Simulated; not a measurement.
# The 3-layer 1T-PtSe2 (AA) between two gates, part 2 of 3

How do the bands of the 3-layer 1T-PtSe2 (AA) follow a displacement field between two gates?

Plane-wave DFT, PBE-D3(BJ), built-in PAW (the session's first sound run).

So far. Step 2 (Relaxation): The lattice constant a goes from 3.750 to 3.748 Å.

### 3. Gated layer, displacement field 0, start network

The slab is cut off from its images along the normal. Two sheets of opposite charge stand for the gates, so the stack stays neutral in a displacement field; barriers ahead of the sheets keep electrons from leaking to them. The uncharged case sets the zero.

The cell differs from the one that the last finished run ended in (c 57.003 → 55.411 Å).

Contents of input.yaml:

```yaml
crystal:
  lattice:
    - [3.7477105407, 0.0, 0.0]
    - [-1.8738552703, 3.2456125343, 0.0]
    - [0.0, 0.0, 55.4113209154]
  atoms:
    - { symbol: Se, position: [0.6666666667, 0.3333333333, 0.3880073538] }
    - { symbol: Pt, position: [0.0, 0.0, 0.4117419842] }
    - { symbol: Se, position: [0.3333333333, 0.6666666667, 0.4348668301] }
    - { symbol: Se, position: [0.6666666667, 0.3333333333, 0.4766758701] }
    - { symbol: Pt, position: [0.0, 0.0, 0.5] }
    - { symbol: Se, position: [0.3333333333, 0.6666666667, 0.5233241299] }
    - { symbol: Se, position: [0.6666666667, 0.3333333333, 0.5651331699] }
    - { symbol: Pt, position: [0.0, 0.0, 0.5882580158] }
    - { symbol: Se, position: [0.3333333333, 0.6666666667, 0.6119926462] }
  periodic: [true, true, false]
  symmetry: { detect: true }
kpoints:
  mp_grid: { grid: [24, 24, 1] }
  band_path:
    path: [[0, 0, 0], [0.5, 0, 0], [0.33333333, 0.33333333, 0], [0, 0, 0]]
    npoints: 16
hamiltonian:
  xc: pbe
  dispersion: d3bj
scf:
  occupations: { method: fermi_dirac, width: 0.02585 }
  convergence: { dr2_threshold: 1.0e-10 }
output:
  forces: true
  eigenvalues: true
  dos: { projected: true, e_range: [-3, 3], de: 0.01 }
  write_potential: true
  write_density: true
  volumetric_format: npy
  elf: true
external_charges:
  - { charge: 0, barrier: 10, axis: 3, height: 37.411, sigma: 0.25 }
  - { charge: 0, barrier: 10, axis: 3, height: 18.0, sigma: 0.25 }
```

Started as:

```
dft run input.yaml --threads 4 --pin off --max-ram 16384MiB --backend cpu --events-out ev --progress --plain --runs-dir out
```

Numbers of over 12 decimals in the logs are rounded to 6 here.

The program printed:

```text
[...]
Crystal: 9 atoms, lattice volume = 674.002 Å³
Basis set: ecut = 420 eV, 13265 PW (Γ), exchange–correlation on 54×54×750 points (8 copies of the dense FFT grid, shifted against one another)
Bands: 90, of which v1, the nominal top of the filled ones, is band 75 counted from 1 (74 counted from 0)
Symmetry: 6 space group operations
k-points: 61 of 576 (time reversal used)
[...]
SCF iter   1: F=—  HF=-70390.645355 eV  |F-HF|=—  |Δ(HF+E_count)|=         —  Δρ=2.07e-3  dr2=5.78e-2  ethr=1.77e-3  ⟨swp⟩=17.7  Hψ=40396  notcnv=0  defer=108
[...]
SCF iter  10: F=-70390.636082 eV  HF=-70390.636082 eV  |F-HF|=8.73e-11  |Δ(HF+E_count)|=   5.44e-9  Δρ=5.16e-8  dr2=3.98e-11  ethr=1.00e-12  ⟨swp⟩=26.5  Hψ=52256  notcnv=0
SCF 1 converged in 10 iterations: F = -70390.636082 eV  dr2 = 3.98e-11
[...]
NSCF: frozen V_eff on 49 k-points
WARN: The output density's exchange-correlation potential varies sharply where the density is thin. Do not read a vacuum level from v_tot or v_xc, or from such a field of the output density. On a cell that repeats whose density bears no net charge and no dipole along the vacuum's axis use v_es (v_loc + v_h of the components); under efield.dipole_correction with no amplitude use v_es + v_field, which holds any externa [...]
SCF converged after 10 iterations
Free energy (F): -70390.636082 eV
[...]
Internal energy: -70390.632433 eV  (E = F + TS)
E sigma→0 (E₀):  -70390.634258 eV
Entropy (-TS):   -0.003649 eV (-0.405 meV/atom)
Fermi energy:    -4.619176 eV
[...]
--- Forces (eV/Å), atoms and charges each counted from 1 ---
  atom   1  Se    -0.00000000     0.00000000     0.01107328
  atom   2  Pt     0.00000000    -0.00000000     0.00007414
  atom   3  Se     0.00000000    -0.00000000    -0.00076393
  atom   4  Se    -0.00000000     0.00000000    -0.00490522
  atom   5  Pt    -0.00000000     0.00000000    -0.00000008
  atom   6  Se     0.00000000    -0.00000000     0.00490486
  atom   7  Se    -0.00000000     0.00000000     0.00076366
  atom   8  Pt    -0.00000000     0.00000000    -0.00007362
  atom   9  Se     0.00000000    -0.00000000    -0.01108045
  external charge   1     0.00000000     0.00000000     0.00865214
  external charge   2     0.00000000     0.00000000    -0.00864447
  max |Σ_I F_I| component, the external charges' with the atoms': 3.09e-7 eV/Å
--- Band table (eV; the first three rows and the last of 61) ---
  k-point 0: bands = [... 71 lower, -5.7103, -5.7103, -5.6697, -4.5923, -3.3343, -3.3343, -2.8578, -2.8578, ... 11 higher]
  k-point 1: bands = [... 71 lower, -5.7564, -5.7051, -5.4491, -4.5669, -3.4328, -3.3722, -2.9977, -2.8841, ... 11 higher]
  k-point 2: bands = [... 71 lower, -5.8413, -5.6953, -5.1217, -4.6199, -3.5733, -3.4698, -3.3178, -2.9877, ... 11 higher]
  k-point 60: bands = [... 71 lower, -6.7986, -6.7986, -6.4792, -6.4792, -4.5172, -4.5172, -3.7285, -3.7285, ... 11 higher]
```

Elapsed: 4.6 min, on 4 threads of Arm Neoverse V1, shared host; peak memory 3.5 GiB.

This step gave:

* energy at zero smearing: -70390.6343 eV
* potential beyond the upper barrier and gate, less the barrier, from the Fermi level: 4.619 eV

Running mean over a fixed 2.5 Å (it still follows the layers) of the planar mean; beyond a gate it holds the 10 eV model barrier. Table of electron's electrostatic potential energy less the Fermi level by z:

| z (Å) | electron's electrostatic potential energy less the Fermi level (eV) |
| --- | --- |
| 4 | 14.6 |
| 6 | 14.6 |
| 8 | 14.6 |
| 10 | 14.6 |
| 12 | 14.6 |
| 14 | 14.6 |
| 16 | 14.6 |
| 18 | 9.61 |
| 20 | 2.63 |
| 22 | -7.40 |
| 24 | -5.59 |
| 26 | -2.89 |
| 28 | -8.85 |
| 30 | -1.75 |
| 32 | -8.25 |
| 34 | -3.88 |
| 36 | 4.28 |
| 38 | 12.0 |
| 40 | 14.6 |
| 42 | 14.6 |
| 44 | 14.6 |
| 46 | 14.6 |
| 48 | 14.6 |
| 50 | 14.6 |

The density of states has structure finer than the step of the table below, so its rows give means over 0.2 eV, whole bins alone (the curve runs from -3 to 1.99 eV). Peaks (eV: height): -2.19: 11.2, -2.14: 11.1, -2.07: 11.1, -1.89: 11.5, -1.59: 13.9, 0.83: 13.0, 1.48: 14.5.

Table of density of states by energy, zero at the Fermi level; means over each step:

| energy (eV) | density of states (states/eV a cell) |
| --- | --- |
| -2.8 | 6.23 |
| -2.6 | 7.61 |
| -2.4 | 7.83 |
| -2.2 | 9.00 |
| -2.0 | 8.14 |
| -1.8 | 7.92 |
| -1.6 | 7.64 |
| -1.4 | 8.02 |
| -1.2 | 5.31 |
| -1.0 | 2.33 |
| -0.8 | 1.96 |
| -0.6 | 1.43 |
| -0.4 | 1.05 |
| -0.2 | 0.580 |
| 0.0 | 1.47 |
| 0.2 | 5.51 |
| 0.4 | 3.05 |
| 0.6 | 4.78 |
| 0.8 | 8.59 |
| 1.0 | 7.30 |
| 1.2 | 6.18 |
| 1.4 | 7.07 |
| 1.6 | 7.26 |
| 1.8 | 7.53 |

Projected DOS per atom over height of the atomic layer and energy from the Fermi level. Layers: Se Pt Se Se Pt Se Se Pt Se from below.

Ten even steps from '0' (0.02 states/eV) to '9' (1.35 states/eV), each cell a mean:
```
224646422
446858644
546646645
656222656
767323767
666555666
332343233
321343123
321333123
000000000
000101000
101101101
101202101
312313213
937313739
846535648
655545556
666777666
876666678
675464576
574595475
363474363
```
Columns: height of the atomic layer (Å) from 21.5 to 33.9 (not evenly spaced); rows upwards: energy from the Fermi level (eV) from -2.98 to 1.97.

The electronic bands at the labelled points (eV, zero at the Fermi level):

| point | band 72 | band 73 | band 74 | band 75 | band 76 | band 77 | band 78 | band 79 |
| --- | --- | --- | --- | --- | --- | --- | --- | --- |
| Γ | -1.09 | -1.09 | -1.05 | 0.03 | 1.28 | 1.28 | 1.76 | 1.76 |
| halfway | -1.48 | -1.36 | -1.33 | -0.70 | 0.03 | 0.75 | 0.80 | 1.40 |
| M | -2.96 | -2.76 | -2.33 | -1.59 | 0.72 | 0.88 | 1.30 | 1.49 |
| halfway | -2.35 | -2.16 | -1.80 | -1.64 | 0.35 | 0.70 | 0.86 | 1.10 |
| K | -2.18 | -2.18 | -1.86 | -1.86 | 0.10 | 0.10 | 0.89 | 0.89 |
| halfway | -1.61 | -1.56 | -1.22 | -0.72 | 0.23 | 0.58 | 0.67 | 0.85 |
| Γ | -1.09 | -1.09 | -1.05 | 0.03 | 1.28 | 1.28 | 1.76 | 1.76 |

Valence density in the ca plane at fractional y = 0.000, with atoms of Pt within 0.2 Å of it. It is the smooth field of the valence electrons, not physical close to the nuclei.

Values in units of 1e0 e/Å³, 6 rows by 16 columns, each cell a mean:
```
0.0 0.0 0.0 0.0 0.0 0.0 0.0 0.4 5.8 2.8 0.1 0.0 0.5 6.3 2.2 0.1
0.0 0.0 0.0 0.0 0.0 0.0 0.1 0.3 0.8 0.5 0.2 0.1 0.3 0.8 0.4 0.1
0.0 0.0 0.0 0.0 0.0 0.0 0.1 0.3 0.2 0.3 0.3 0.2 0.3 0.2 0.3 0.2
0.0 0.0 0.0 0.0 0.0 0.0 0.1 0.3 0.3 0.3 0.2 0.2 0.3 0.3 0.3 0.2
0.0 0.0 0.0 0.0 0.0 0.0 0.0 0.3 1.7 0.9 0.1 0.1 0.3 1.9 0.7 0.1
0.0 0.0 0.0 0.0 0.0 0.0 0.0 0.4 7.6 3.8 0.1 0.0 0.6 8.3 2.9 0.1
```
Columns run along c (16.0 Å, from fractional 0.26 to 0.54 of the cell), rows up along a (3.7 Å). Atoms in or near the plane, at fractional coordinates: Pt at (0.41, 0.00), Pt at (0.50, 0.00).

Electrostatic potential energy in the ca plane at fractional y = 0.000, with atoms of Pt within 0.2 Å of it. With pseudopotentials it is smooth inside the atoms' cores, unlike the true potential.

Ten even steps from '0' (-71 eV) to '9' (10 eV), each cell a mean:
```
99999999999988888888861000578888887400026888
99999999999988888888875224688888888631257888
99999999999988888888887667788888888776678888
99999999999988888888778888877888877888887788
99999999999988888887778888777888877788887778
99999999999988888887778888777888877788887778
99999999999988888888887777888888888877778888
99999999999988888888876445788888888754567888
99999999999988888888873002588888887510047888
99999999999988888888861000478888887300026888
```
Columns run along c (16.0 Å, from fractional 0.26 to 0.54 of the cell; values clipped at the 3rd and 97th percentile), rows up along a (3.7 Å). Atoms in or near the plane, at fractional coordinates: Pt at (0.41, 0.00), Pt at (0.50, 0.00).

ELF in the ca plane at fractional y = 0.000, with atoms of Pt within 0.2 Å of it. It is the smooth field of the valence electrons, not physical close to the nuclei.

Ten even steps from '0' (0.00) to '9' (0.68), each cell a mean:
```
00000000000000000002358999642000124799985310
00000000000000000012345786443100134468754320
00000000000000001345654444565311356544445542
00000000000000024788875334787522688643357873
00000000000000136899985224788633798742368884
00000000000000125899985324788623688742368874
00000000000000013567764334676412477543456752
00000000000000000124444664443201244456544431
00000000000000000012347997542100124589864310
00000000000000000002369999742000135899995310
```
Columns run along c (16.0 Å, from fractional 0.26 to 0.54 of the cell), rows up along a (3.7 Å). Atoms in or near the plane, at fractional coordinates: Pt at (0.41, 0.00), Pt at (0.50, 0.00).

There is no gap.

### 4. Gated layer, displacement field 0.905 V/nm

Changes to input.yaml since step 3:

```diff
@@ -31,3 +31,2 @@
   eigenvalues: true
-  dos: { projected: true, e_range: [-3, 3], de: 0.01 }
   write_potential: true
@@ -35,5 +34,6 @@
   volumetric_format: npy
-  elf: true
 external_charges:
   - { charge: 0, barrier: 10, axis: 3, height: 37.411, sigma: 0.25 }
+  - { charge: -0.006082, axis: 3, height: 38.911, sigma: 0.5 }
   - { charge: 0, barrier: 10, axis: 3, height: 18.0, sigma: 0.25 }
+  - { charge: 0.006082, axis: 3, height: 16.5, sigma: 0.5 }
```

The program printed:

```text
[...]
Crystal: 9 atoms, lattice volume = 674.002 Å³
Basis set: ecut = 420 eV, 13265 PW (Γ), exchange–correlation on 54×54×750 points (8 copies of the dense FFT grid, shifted against one another)
Bands: 90, of which v1, the nominal top of the filled ones, is band 75 counted from 1 (74 counted from 0)
Symmetry: 6 space group operations
k-points: 61 of 576 (time reversal used)
[...]
SCF iter   1: F=—  HF=-70392.897159 eV  |F-HF|=—  |Δ(HF+E_count)|=         —  Δρ=4.26e-2  dr2=1.28e1  ethr=3.10e-3  ⟨swp⟩=18.1  Hψ=38554  notcnv=0  defer=53
[...]
SCF iter  14: F=-70390.634019 eV  HF=-70390.634019 eV  |F-HF|=2.68e-9  |Δ(HF+E_count)|=   2.44e-9  Δρ=4.25e-8  dr2=6.25e-11  ethr=1.00e-12  ⟨swp⟩=26.3  Hψ=52365  notcnv=0
SCF 1 converged in 14 iterations: F = -70390.634019 eV  dr2 = 6.25e-11
[...]
SCF converged after 14 iterations
Free energy (F): -70390.634019 eV
[...]
Internal energy: -70390.630365 eV  (E = F + TS)
E sigma→0 (E₀):  -70390.632192 eV
Entropy (-TS):   -0.003654 eV (-0.406 meV/atom)
Fermi energy:    -4.619776 eV
[...]
--- Forces (eV/Å), atoms and charges each counted from 1 ---
  atom   1  Se    -0.00000000     0.00000000     0.01008722
  atom   2  Pt     0.00000000    -0.00000000    -0.00162305
  atom   3  Se     0.00000000    -0.00000000     0.00188706
  atom   4  Se    -0.00000000     0.00000000    -0.00438592
  atom   5  Pt     0.00000000    -0.00000000    -0.00050246
  atom   6  Se     0.00000000    -0.00000000     0.00555814
  atom   7  Se    -0.00000000     0.00000000     0.00326518
  atom   8  Pt    -0.00000000     0.00000000    -0.00178304
  atom   9  Se     0.00000000    -0.00000000    -0.01149786
  external charge   1     0.00000000     0.00000000     0.00816195
  external charge   2     0.00000000     0.00000000    -0.00027535
  external charge   3     0.00000000     0.00000000    -0.00916715
  external charge   4     0.00000000     0.00000000     0.00027490
  max |Σ_I F_I| component, the external charges' with the atoms': 3.70e-7 eV/Å
--- Band table (eV; the first three rows and the last of 61) ---
  k-point 0: bands = [... 71 lower, -5.7101, -5.7101, -5.6702, -4.5928, -3.3350, -3.3350, -2.8584, -2.8584, ... 11 higher]
  k-point 1: bands = [... 71 lower, -5.7561, -5.7049, -5.4497, -4.5673, -3.4335, -3.3729, -2.9984, -2.8847, ... 11 higher]
  k-point 2: bands = [... 71 lower, -5.8403, -5.6952, -5.1223, -4.6203, -3.5741, -3.4704, -3.3183, -2.9878, ... 11 higher]
  k-point 60: bands = [... 71 lower, -6.8003, -6.7982, -6.4864, -6.4723, -4.5237, -4.5119, -3.7291, -3.7288, ... 11 higher]
```

Wall time 5.1 min (4 threads); peak memory 3 GiB; 20 min of CPU time.

This step gave:

| Item | Value |
| --- | --- |
| energy at zero smearing | -70390.6322 eV |
| potential beyond the upper barrier and gate, less the barrier, from the Fermi level | 4.985 eV |

The electronic bands at the labelled points (eV, zero at the Fermi level):

| point | band 72 | band 73 | band 74 | band 75 | band 76 | band 77 | band 78 | band 79 |
| --- | --- | --- | --- | --- | --- | --- | --- | --- |
| Γ | -1.09 | -1.09 | -1.05 | 0.03 | 1.28 | 1.28 | 1.76 | 1.76 |
| halfway | -1.48 | -1.36 | -1.33 | -0.70 | 0.03 | 0.75 | 0.80 | 1.40 |
| M | -2.96 | -2.76 | -2.33 | -1.59 | 0.72 | 0.88 | 1.30 | 1.49 |
| halfway | -2.35 | -2.16 | -1.80 | -1.64 | 0.35 | 0.70 | 0.86 | 1.11 |
| K | -2.18 | -2.18 | -1.87 | -1.85 | 0.10 | 0.11 | 0.89 | 0.89 |
| halfway | -1.61 | -1.56 | -1.22 | -0.72 | 0.23 | 0.58 | 0.67 | 0.85 |
| Γ | -1.09 | -1.09 | -1.05 | 0.03 | 1.28 | 1.28 | 1.76 | 1.76 |

There is no gap.

Of the bands kept, 2 cross the Fermi level on this path.

### 5. Gated layer, displacement field 1.81 V/nm

Changes to input.yaml since step 4:

```diff
@@ -36,4 +36,4 @@
   - { charge: 0, barrier: 10, axis: 3, height: 37.411, sigma: 0.25 }
-  - { charge: -0.006082, axis: 3, height: 38.911, sigma: 0.5 }
+  - { charge: -0.012164, axis: 3, height: 38.911, sigma: 0.5 }
   - { charge: 0, barrier: 10, axis: 3, height: 18.0, sigma: 0.25 }
-  - { charge: 0.006082, axis: 3, height: 16.5, sigma: 0.5 }
+  - { charge: 0.012164, axis: 3, height: 16.5, sigma: 0.5 }
```

The program printed:

```text
[...]
Crystal: 9 atoms, lattice volume = 674.002 Å³
Basis set: ecut = 420 eV, 13265 PW (Γ), exchange–correlation on 54×54×750 points (8 copies of the dense FFT grid, shifted against one another)
Bands: 90, of which v1, the nominal top of the filled ones, is band 75 counted from 1 (74 counted from 0)
Symmetry: 6 space group operations
k-points: 61 of 576 (time reversal used)
[...]
--- Band table (eV; the first three rows and the last of 61) ---
  k-point 0: bands = [... 71 lower, -5.7096, -5.7096, -5.6718, -4.5941, -3.3371, -3.3371, -2.8604, -2.8604, ... 11 higher]
  k-point 1: bands = [... 71 lower, -5.7551, -5.7045, -5.4514, -4.5687, -3.4356, -3.3749, -3.0003, -2.8867, ... 11 higher]
  k-point 2: bands = [... 71 lower, -5.8375, -5.6949, -5.1241, -4.6216, -3.5765, -3.4725, -3.3200, -2.9884, ... 11 higher]
  k-point 60: bands = [... 71 lower, -6.8031, -6.7991, -6.4940, -6.4659, -4.5316, -4.5079, -3.7307, -3.7301, ... 11 higher]
[key lines of the parts left out:]
SCF converged after 14 iterations
Free energy (F): -70390.627828 eV
Fermi energy:    -4.621559 eV
```

It took 5 min on 4 threads; peak memory 3 GiB; 20 min of CPU time.

There is no gap.

### 6. Gated layer, displacement field 2.71 V/nm

Changes to input.yaml since step 5:

```diff
@@ -36,4 +36,4 @@
   - { charge: 0, barrier: 10, axis: 3, height: 37.411, sigma: 0.25 }
-  - { charge: -0.012164, axis: 3, height: 38.911, sigma: 0.5 }
+  - { charge: -0.018245, axis: 3, height: 38.911, sigma: 0.5 }
   - { charge: 0, barrier: 10, axis: 3, height: 18.0, sigma: 0.25 }
-  - { charge: 0.012164, axis: 3, height: 16.5, sigma: 0.5 }
+  - { charge: 0.018245, axis: 3, height: 16.5, sigma: 0.5 }
```

The program printed:

```text
[...]
Crystal: 9 atoms, lattice volume = 674.002 Å³
Basis set: ecut = 420 eV, 13265 PW (Γ), exchange–correlation on 54×54×750 points (8 copies of the dense FFT grid, shifted against one another)
Bands: 90, of which v1, the nominal top of the filled ones, is band 75 counted from 1 (74 counted from 0)
Symmetry: 6 space group operations
k-points: 61 of 576 (time reversal used)
[...]
--- Band table (eV; the first three rows and the last of 61) ---
  k-point 0: bands = [... 71 lower, -5.7089, -5.7089, -5.6745, -4.5964, -3.3404, -3.3404, -2.8636, -2.8636, ... 11 higher]
  k-point 1: bands = [... 71 lower, -5.7537, -5.7039, -5.4542, -4.5709, -3.4391, -3.3783, -3.0034, -2.8898, ... 11 higher]
  k-point 2: bands = [... 71 lower, -5.8332, -5.6945, -5.1271, -4.6237, -3.5805, -3.4758, -3.3227, -2.9893, ... 11 higher]
  k-point 60: bands = [... 71 lower, -6.8071, -6.8012, -6.5019, -6.4600, -4.5407, -4.5052, -3.7333, -3.7324, ... 11 higher]
[key lines of the parts left out:]
SCF converged after 14 iterations
Free energy (F): -70390.617514 eV
Fermi energy:    -4.624546 eV
```

It took 5 min on 4 threads; peak memory 3 GiB.

Electronic bands along the path, in eV, zero at the Fermi level:

| point | band 72 | band 73 | band 74 | band 75 | band 76 | band 77 | band 78 | band 79 |
| --- | --- | --- | --- | --- | --- | --- | --- | --- |
| Γ | -1.08 | -1.08 | -1.05 | 0.03 | 1.28 | 1.28 | 1.76 | 1.76 |
| halfway | -1.48 | -1.35 | -1.32 | -0.70 | 0.03 | 0.75 | 0.80 | 1.40 |
| M | -2.94 | -2.75 | -2.32 | -1.58 | 0.71 | 0.88 | 1.30 | 1.50 |
| halfway | -2.36 | -2.15 | -1.80 | -1.64 | 0.35 | 0.69 | 0.86 | 1.11 |
| K | -2.18 | -2.18 | -1.88 | -1.84 | 0.08 | 0.12 | 0.89 | 0.89 |
| halfway | -1.62 | -1.55 | -1.22 | -0.72 | 0.22 | 0.58 | 0.66 | 0.86 |
| Γ | -1.08 | -1.08 | -1.05 | 0.03 | 1.28 | 1.28 | 1.76 | 1.76 |

There is no gap.

Of the bands kept, 2 cross the Fermi level on this path.

### 7. Gated layer, displacement field 3.62 V/nm

Changes to input.yaml since step 6:

```diff
@@ -31,2 +31,3 @@
   eigenvalues: true
+  dos: { projected: true, e_range: [-3, 3], de: 0.01 }
   write_potential: true
@@ -34,6 +35,7 @@
   volumetric_format: npy
+  elf: true
 external_charges:
   - { charge: 0, barrier: 10, axis: 3, height: 37.411, sigma: 0.25 }
-  - { charge: -0.018245, axis: 3, height: 38.911, sigma: 0.5 }
+  - { charge: -0.024327, axis: 3, height: 38.911, sigma: 0.5 }
   - { charge: 0, barrier: 10, axis: 3, height: 18.0, sigma: 0.25 }
-  - { charge: 0.018245, axis: 3, height: 16.5, sigma: 0.5 }
+  - { charge: 0.024327, axis: 3, height: 16.5, sigma: 0.5 }
```

The program printed:

```text
[...]
Crystal: 9 atoms, lattice volume = 674.002 Å³
Basis set: ecut = 420 eV, 13265 PW (Γ), exchange–correlation on 54×54×750 points (8 copies of the dense FFT grid, shifted against one another)
Bands: 90, of which v1, the nominal top of the filled ones, is band 75 counted from 1 (74 counted from 0)
Symmetry: 6 space group operations
k-points: 61 of 576 (time reversal used)
[...]
--- Band table (eV; the first three rows and the last of 61) ---
  k-point 0: bands = [... 71 lower, -5.7082, -5.7082, -5.6783, -4.5996, -3.3452, -3.3452, -2.8681, -2.8681, ... 11 higher]
  k-point 1: bands = [... 71 lower, -5.7520, -5.7032, -5.4581, -4.5741, -3.4440, -3.3830, -3.0078, -2.8943, ... 11 higher]
  k-point 2: bands = [... 71 lower, -5.8280, -5.6941, -5.1314, -4.6268, -3.5860, -3.4805, -3.3266, -2.9905, ... 11 higher]
  k-point 60: bands = [... 71 lower, -6.8122, -6.8046, -6.5100, -6.4546, -4.5510, -4.5039, -3.7369, -3.7356, ... 11 higher]
[key lines of the parts left out:]
SCF converged after 14 iterations
Free energy (F): -70390.603074 eV
Fermi energy:    -4.628749 eV
```

Wall time 5.2 min (4 threads); peak memory 3.5 GiB.

Running mean over a fixed 2.5 Å (it still follows the layers) of the planar mean; beyond a gate it holds the 10 eV model barrier. The electron's electrostatic potential energy less the Fermi level by z:

| z (Å) | electron's electrostatic potential energy less the Fermi level (eV) |
| --- | --- |
| 4 | 13.2 |
| 6 | 13.2 |
| 8 | 13.2 |
| 10 | 13.2 |
| 12 | 13.2 |
| 14 | 13.2 |
| 16 | 13.2 |
| 18 | 8.71 |
| 20 | 2.35 |
| 22 | -7.46 |
| 24 | -5.63 |
| 26 | -2.90 |
| 28 | -8.85 |
| 30 | -1.73 |
| 32 | -8.20 |
| 34 | -3.80 |
| 36 | 4.73 |
| 38 | 13.1 |
| 40 | 16.1 |
| 42 | 16.1 |
| 44 | 16.1 |
| 46 | 16.1 |
| 48 | 16.1 |
| 50 | 16.1 |

There is no gap.

(Part 2 of 3 ends here.)

[Logs are printed without paths, hosts, clocks, repeated set-up lines and the standing remarks that a program may print on its own settings, such as how far it seeks lower states.]

[Hosts, paths, dates, database ids (printed as entryN), source tags and the programs' standing remarks are cut or masked in the printed files.]

[Maps of the electrostatic potential energy from the program leave out the sawtooth potential of an applied field or a dipole correction, so their vacuum need not be flat; planar profiles and work functions include it.]
